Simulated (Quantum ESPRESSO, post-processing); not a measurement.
# 1T-SnI2, 2 layers, AA stacking, stepped through the field along the normal, part 4 of 4

Aim: how the results for 1T-SnI2, 2 layers, AA stacking change with the field along the normal.

Quantum ESPRESSO 7.5; plane-wave DFT, PBE, GBRV ultrasoft pseudopotentials.

So far. Step 2 (Variable-cell relaxation of the reference):  The last row is no step: it is a fresh SCF in the final cell with a new plane-wave basis, +53 meV from the row before, a sign that the cell is biased by the basis (Pulay stress). Step 5 (Band structure, 0 V/Å): Along this path the valence top lies between K and Γ and the conduction bottom at Γ.

### Step 7. Ground state, 0.4 V/Å

m9.scf.in reads:

```
&control
  prefix = 'm9.scf'
  outdir = './out'
  pseudo_dir = './pseudo'
  calculation = 'scf'
  tprnfor = .true.
  tefield = .true.
  dipfield = .true.
/
&system
  ibrav = 0
  nat = 6
  ntyp = 2
  ecutwfc = 40
  ecutrho = 200
  occupations = 'smearing'
  smearing = 'fd'
  degauss = 0.002
  edir = 3
  emaxpos = 0.97
  eopreg = 0.04
  eamp = 0.00777876
  nbnd = 34
/
&electrons
  conv_thr = 1e-09
  mixing_beta = 0.4
  electron_maxstep = 120
  mixing_mode = 'plain'
  startingpot = 'file'
/
ATOMIC_SPECIES
  I   126.9045  i_pbe_v1.uspp.F.UPF
  Sn  118.7100  sn_pbe_v1.4.uspp.F.UPF
CELL_PARAMETERS angstrom
  4.41820882500000 0.00000000000000 0.00000000000000
  -2.20910441200000 3.82628108100000 0.00000000000000
  0.00000000000000 0.00000000000000 23.77770876400000
ATOMIC_POSITIONS crystal
  I   0.666666666700 0.333333333300 0.270734707100
  Sn  0.000000000000 0.000000000000 0.350836921900
  I   0.333333333300 0.666666666700 0.430839888000
  I   0.666666666700 0.333333333300 0.569160112000
  Sn  0.000000000000 0.000000000000 0.649163078100
  I   0.333333333300 0.666666666700 0.729265292900
K_POINTS automatic
  6 6 1 0 0 0
```

Launch:

```console
cp -r out/m0.scf.save out/m9.scf.save
OMP_NUM_THREADS=1 mpirun -n 4 pw.x -nk 2 -in m9.scf.in > m9.scf.out
```

Log:

```text
[banner, memory and clock lines left out]
Program PWSCF v.7.5 starts
[...]
number of electrons       =        56.00
     number of Kohn-Sham states=           34
     kinetic-energy cutoff     =      40.0000  Ry
     charge density cutoff     =     200.0000  Ry
[...]
number of k points=    20  Fermi-Dirac smearing, width (Ry)=  0.0020
[...]
Dense  grid:   129605 G-vectors     FFT dimensions: (  40,  40, 216)
[...]
The initial density is read from file :
[...]
negative rho (up, down):  5.583E-05 0.000E+00
[...]
Starting wfcs are   34 randomized atomic wfcs
[...]
negative rho (up, down):  1.623E-05 0.000E+00
[...]
estimated scf accuracy    <       2.48244087 Ry
[...]
estimated scf accuracy    <     828.72399842 Ry
[...]
estimated scf accuracy    <       0.65040756 Ry
[...]
estimated scf accuracy    <       0.03994383 Ry
[...]
estimated scf accuracy    <       0.03202357 Ry
[...]
estimated scf accuracy    <       0.02552490 Ry
[...]
negative rho (up, down):  1.062E-07 0.000E+00
[...]
estimated scf accuracy    <       0.02366816 Ry
[...]
negative rho (up, down):  1.035E-06 0.000E+00
[...]
estimated scf accuracy    <       0.01797114 Ry
[...]
negative rho (up, down):  2.318E-06 0.000E+00
[...]
estimated scf accuracy    <       0.01302597 Ry
[...]
negative rho (up, down):  2.564E-05 0.000E+00
[...]
estimated scf accuracy    <       0.00994353 Ry
[...]
negative rho (up, down):  5.534E-04 0.000E+00
[...]
estimated scf accuracy    <       0.00408361 Ry
[...]
negative rho (up, down):  1.804E-04 0.000E+00
[...]
estimated scf accuracy    <       0.00000798 Ry
[...]
negative rho (up, down):  7.002E-05 0.000E+00
[...]
estimated scf accuracy    <       0.00000366 Ry
[...]
negative rho (up, down):  5.243E-05 0.000E+00
[...]
estimated scf accuracy    <       0.00000069 Ry
[...]
negative rho (up, down):  5.730E-05 0.000E+00
[...]
estimated scf accuracy    <       0.00000013 Ry
[...]
negative rho (up, down):  5.583E-05 0.000E+00
[...]
estimated scf accuracy    <       0.00000003 Ry
[...]
negative rho (up, down):  5.579E-05 0.000E+00
[...]
estimated scf accuracy    <          9.8E-09 Ry
[...]
negative rho (up, down):  5.453E-05 0.000E+00
[...]
estimated scf accuracy    <          1.5E-09 Ry
[...]
negative rho (up, down):  5.409E-05 0.000E+00
[...]
Computed dipole along edir(3) :
        Dipole                0.8261 Ry au,          2.0997 Debye
        Dipole field          0.0038 Ry au,
        E field amplitude [Ha a.u.]:  7.7788E-03
        Potential amp.        0.3409 Ry
        Total length         43.1360 bohr
[...]
the Fermi energy is     1.4801 ev
!    total energy              =    -581.31497430 Ry
     estimated scf accuracy    <          2.3E-10 Ry
     smearing contrib. (-TS)   =      -0.00000000 Ry
     internal energy E=F+TS    =    -581.31497430 Ry
[...]
one-electron contribution =   -1151.91826685 Ry
     hartree contribution      =     595.46169162 Ry
     xc contribution           =    -279.46513362 Ry
     ewald contribution        =     254.61642494 Ry
     electric field correction =      -0.00969040 Ry
     convergence has been achieved in  19 iterations
     negative rho (up, down):  5.409E-05 0.000E+00
[...]
Total force =     0.010904     Total SCF correction =     0.000040
[...]
```

It took 90 s on 4 MPI ranks of Arm Neoverse V2, shared host; peak memory 0.81 GiB; 6 min of CPU time.

Numbers from this step:

- free energy: -7909.1931 eV
- Fermi energy: 1.480 eV
- dipole along the normal: 0.4371 e·Å
- valence top, on the run's zero: 0.4372 eV
- conduction bottom, on the run's zero: 2.073 eV
- gap by band count: 1.636 eV

### Step 8. Self-consistent run, -0.4 V/Å

m10.scf.in, as its differences from the input of step 7:

```diff
@@ -1,3 +1,3 @@
 &control
-  prefix = 'm9.scf'
+  prefix = 'm10.scf'
   outdir = './out'
@@ -21,3 +21,3 @@
   eopreg = 0.04
-  eamp = 0.00777876
+  eamp = -0.00777876
   nbnd = 34
```

Launch:

```console
cp -r out/m0.scf.save out/m10.scf.save
OMP_NUM_THREADS=1 mpirun -n 4 pw.x -nk 2 -in m10.scf.in > m10.scf.out
```

Log:

```text
[banner, memory and clock lines left out]
Program PWSCF v.7.5 starts
[...]
number of electrons       =        56.00
     number of Kohn-Sham states=           34
     kinetic-energy cutoff     =      40.0000  Ry
     charge density cutoff     =     200.0000  Ry
[...]
number of k points=    20  Fermi-Dirac smearing, width (Ry)=  0.0020
[...]
Dense  grid:   129605 G-vectors     FFT dimensions: (  40,  40, 216)
[...]
The initial density is read from file :
[...]
negative rho (up, down):  5.583E-05 0.000E+00
[...]
Starting wfcs are   34 randomized atomic wfcs
[...]
negative rho (up, down):  2.405E-05 0.000E+00
[...]
estimated scf accuracy    <       2.47607576 Ry
[...]
estimated scf accuracy    <     833.25305438 Ry
[...]
estimated scf accuracy    <       0.67634775 Ry
[...]
estimated scf accuracy    <       0.04214867 Ry
[...]
estimated scf accuracy    <       0.03181047 Ry
[...]
estimated scf accuracy    <       0.02508153 Ry
[...]
negative rho (up, down):  7.831E-08 0.000E+00
[...]
estimated scf accuracy    <       0.02370795 Ry
[...]
negative rho (up, down):  6.888E-07 0.000E+00
[...]
estimated scf accuracy    <       0.01802456 Ry
[...]
negative rho (up, down):  1.722E-06 0.000E+00
[...]
estimated scf accuracy    <       0.01355943 Ry
[...]
negative rho (up, down):  1.548E-05 0.000E+00
[...]
estimated scf accuracy    <       0.01006823 Ry
[...]
negative rho (up, down):  5.378E-04 0.000E+00
[...]
estimated scf accuracy    <       0.00462137 Ry
[...]
negative rho (up, down):  2.156E-04 0.000E+00
[...]
estimated scf accuracy    <       0.00001084 Ry
[...]
negative rho (up, down):  9.981E-05 0.000E+00
[...]
estimated scf accuracy    <       0.00000418 Ry
[...]
negative rho (up, down):  5.609E-05 0.000E+00
[...]
estimated scf accuracy    <       0.00000112 Ry
[...]
negative rho (up, down):  5.916E-05 0.000E+00
[...]
estimated scf accuracy    <       0.00000020 Ry
[...]
negative rho (up, down):  5.966E-05 0.000E+00
[...]
estimated scf accuracy    <       0.00000003 Ry
[...]
negative rho (up, down):  5.595E-05 0.000E+00
[...]
estimated scf accuracy    <          9.2E-09 Ry
[...]
negative rho (up, down):  5.479E-05 0.000E+00
[...]
estimated scf accuracy    <          4.1E-09 Ry
[...]
negative rho (up, down):  5.465E-05 0.000E+00
[...]
Computed dipole along edir(3) :
        Dipole               -0.8259 Ry au,         -2.0992 Debye
        Dipole field         -0.0038 Ry au,
        E field amplitude [Ha a.u.]: -7.7788E-03
        Potential amp.       -0.3410 Ry
        Total length         43.1360 bohr
[...]
the Fermi energy is     1.3834 ev
!    total energy              =    -581.31497404 Ry
     estimated scf accuracy    <          7.6E-10 Ry
     smearing contrib. (-TS)   =      -0.00000000 Ry
     internal energy E=F+TS    =    -581.31497404 Ry
[...]
one-electron contribution =   -1151.91821260 Ry
     hartree contribution      =     595.46163824 Ry
     xc contribution           =    -279.46513573 Ry
     ewald contribution        =     254.61642494 Ry
     electric field correction =      -0.00968889 Ry
     convergence has been achieved in  19 iterations
     negative rho (up, down):  5.465E-05 0.000E+00
[...]
Total force =     0.010870     Total SCF correction =     0.000082
[...]
```

Elapsed: 89 s, on 4 MPI ranks; peak memory 0.7 GiB.

Numbers from this step:

```
Fermi energy                         : 1.383 eV
dipole along the normal              : -0.4370 e·Å
valence top, on the run's zero       : 0.3405 eV
conduction bottom, on the run's zero : 1.976 eV
```

### Step 9. The series side by side

The series in one table, energies over the lowest:

```
the field along the normal  dipole (e Å)  gap along the path (eV)  lower vacuum line at the bottom atoms, over the zero (eV)  energy (eV)
                  -0.4 V/Å        -0.437                    1.619                                                      5.381       0.0000
                  -0.3 V/Å       -0.3277                     1.74                                                      5.474       0.0382
                  -0.2 V/Å       -0.2184                    1.857                                                      5.567       0.0655
                  -0.1 V/Å       -0.1091                    1.953                                                      5.652       0.0819
                 -0.05 V/Å      -0.05455                    1.981                                                      5.687       0.0860
                     0 V/Å     2.082e-05                    1.991                                                      5.712       0.0874
                  0.05 V/Å       0.05455                    1.981                                                      5.725       0.0860
                   0.1 V/Å        0.1091                    1.953                                                      5.729       0.0819
                   0.2 V/Å        0.2184                    1.857                                                      5.723       0.0655
                   0.3 V/Å        0.3278                     1.74                                                      5.711       0.0382
                   0.4 V/Å        0.4371                    1.619                                                      5.697       0.0000
```

### Step 10. Worked from the printed numbers

4πα/A = 180.95 × 1.0912 e Å²/V / 16.905 Å² = 11.68 Å.

In linear response the energy changes by −(p₀ + p)E/2: at 0.2 V/Å, −(0.0000 + 0.2184) × 0.2/2 = -0.0218 eV; the runs give -0.0218 eV.

### Step 11. Results

| Property | Result |
| --- | --- |
| 4πα/A from the weak fields | 11.68 Å |
| gap along the path, at -0.4 V/Å and at 0.4 V/Å | 1.62, 1.62 eV |
| lower vacuum line at the bottom atoms, over the zero, at -0.4 V/Å and at 0.4 V/Å | 5.38, 5.70 eV |

**Reading.** The series holds 11 members; 4πα/A from the weak fields: 11.68 Å (PBE, GBRV ultrasoft). The strongest fields leave the weak-field line by 0.2 % of the induced dipole. From -0.4 V/Å to 0.4 V/Å the gap along the path goes from 1.62 to 1.62 eV by way of 1.99 at 0 V/Å. From -0.4 V/Å to 0.4 V/Å the lower vacuum line at the bottom atoms, over the zero goes from 5.38 to 5.70 eV by way of 5.73 at 0.1 V/Å. Ions are held; semilocal gaps are too small; in strong fields empty levels can belong to the vacuum; one stacking.

[Logs are printed without paths, hosts, clocks, repeated set-up lines and the standing remarks that a program may print on its own settings, such as how far it seeks lower states.]

[Hosts, paths, dates, database ids (printed as entryN), source tags and the programs' standing remarks are cut or masked in the printed files.]

[Maps of the electrostatic potential energy from the unnamed code leave out the sawtooth potential of an applied field or a dipole correction, so their vacuum need not be flat; planar profiles and work functions include it.]
